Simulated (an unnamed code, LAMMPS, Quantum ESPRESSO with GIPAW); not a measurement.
# A simulated 17O 3Q-MAS spectrum of Si8Li6O19

The model is a silicate glass of 33 atoms, Si8Li6O19, relaxed by DFT; shifts by GIPAW (PBE, against liquid water), field gradients by PAW. The triple-quantum MAS spectrum is simulated at 16.4 T (94.7 MHz, spin 5/2), sheared, with both axes in ppm so that δ_F1 = δ_iso − (10/17) δ_QIS and the centre of gravity δ_F2 = δ_iso + δ_QIS.

| ridge | atoms | δ_F1 (ppm) | δ_F2 (ppm) |
| --- | --- | --- | --- |
| 1 | 1 | 68.97 | 37.94 |
| 2 | 1 | 67.95 | 29.17 |
| 3 | 1 | 67.87 | 35.68 |
| 4 | 1 | 66.38 | 30.38 |
| 5 | 1 | 66.34 | 32.17 |
| 6 | 1 | 64.95 | 28.33 |
| 7 | 1 | 63.62 | 27.57 |
| 8 | 1 | 63.37 | 16.96 |
| 9 | 1 | 63.29 | 26.04 |
| 10 | 1 | 62.70 | 25.97 |
| 11 | 1 | 60.92 | 18.03 |
| 12 | 1 | 60.15 | 17.50 |
| 13 | 1 | 59.84 | 19.82 |
| 14 | 1 | 54.14 | 43.27 |
| 15 | 1 | 53.15 | 41.49 |
| 16 | 1 | 50.66 | 38.44 |
| 17 | 1 | 47.93 | 36.21 |
| 18 | 1 | 45.88 | 36.51 |
| 19 | 1 | 42.20 | 32.61 |

**Question.** Find δ_iso and P_Q for each ridge.

δ_iso = (17 δ_F1 + 10 δ_F2) / 27 and δ_QIS = (17/27)(δ_F2 − δ_F1) = −6000 (P_Q/ν0)² ppm, with P_Q = |C_Q| (1 + η²/3)^½.

| ridge | δ_iso (ppm) | P_Q (MHz) | surroundings in the model | mean bond (Å) | bridge angle (°) |
| --- | --- | --- | --- | --- | --- |
| 1 | 57.5 | 5.40 | bridging Si-O-Si | 1.666 | 131 |
| 2 | 53.6 | 6.04 | bridging Si-O-Si | 1.641 | 133 |
| 3 | 55.9 | 5.50 | bridging Si-O-Si | 1.644 | 137 |
| 4 | 53.0 | 5.82 | bridging Si-O-Si | 1.671 | 138 |
| 5 | 53.7 | 5.67 | bridging Si-O-Si | 1.661 | 127 |
| 6 | 51.4 | 5.87 | bridging Si-O-Si | 1.652 | 141 |
| 7 | 50.3 | 5.82 | bridging Si-O-Si | 1.667 | 131 |
| 8 | 46.2 | 6.61 | bridging Si-O-Si | 1.646 | 149 |
| 9 | 49.5 | 5.92 | bridging Si-O-Si | 1.659 | 137 |
| 10 | 49.1 | 5.88 | bridging Si-O-Si | 1.636 | 140 |
| 11 | 45.0 | 6.35 | bridging Si-O-Si | 1.627 | 163 |
| 12 | 44.4 | 6.34 | bridging Si-O-Si | 1.631 | 152 |
| 13 | 45.0 | 6.14 | bridging Si-O-Si | 1.647 | 142 |
| 14 | 50.1 | 3.20 | non-bridging Si-O | 1.595 | - |
| 15 | 48.8 | 3.31 | non-bridging Si-O | 1.584 | - |
| 16 | 46.1 | 3.39 | non-bridging Si-O | 1.627 | - |
| 17 | 43.6 | 3.32 | non-bridging Si-O | 1.599 | - |
| 18 | 42.4 | 2.97 | non-bridging Si-O | 1.578 | - |
| 19 | 38.6 | 3.00 | non-bridging Si-O | 1.595 | - |

The last columns come from the model and can't be read from the spectrum alone. By surroundings the 17O shifts are bridging Si-O-Si: 44.4 to 57.5; non-bridging Si-O: 38.6 to 50.1 ppm. Over the 13 sites of class bridging Si-O-Si, δ_iso falls with the mean bridging angle, by 0.34 ppm for each degree (correlation -0.77). A cell this small, quenched at 100 K/ps, samples local units but gives no reliable shares of them. In tests on four oxide crystals this set-up gave field gradients 4 to 9 % above those of a second PAW code at oxygen, and 6 % below at Al in corundum. The k mesh (2×2×2, shifted) is coarse and was not converged for this cell. The reference line of 17O has a scatter of 5.0 ppm.

Wall times in the study that this comes from, which may hold more runs than are used here (PBE, Li6Si8O19, 33 atoms, k-mesh 2×2×2), on shared hosts:

| program | run | cutoff | hardware | wall time |
| --- | --- | --- | --- | --- |
| unnamed code | SCF and fields at the nuclei | 420 eV | 4 threads of Intel Xeon Platinum 8375C at 2.90GHz (Ice Lake) | 8.2 s |

Each time is that of one step. Some steps read the files of earlier runs, which need not all be listed here.

[Hosts, paths, dates, database ids (printed as entryN), source tags and the programs' standing remarks are cut or masked in the printed files.]

[Where a shifted k mesh is named, it is that of the shielding runs; field gradients and relaxations by the unnamed code can have run on the unshifted mesh.]

[This study's Quantum ESPRESSO runs used a patched development version (8.0dev).]
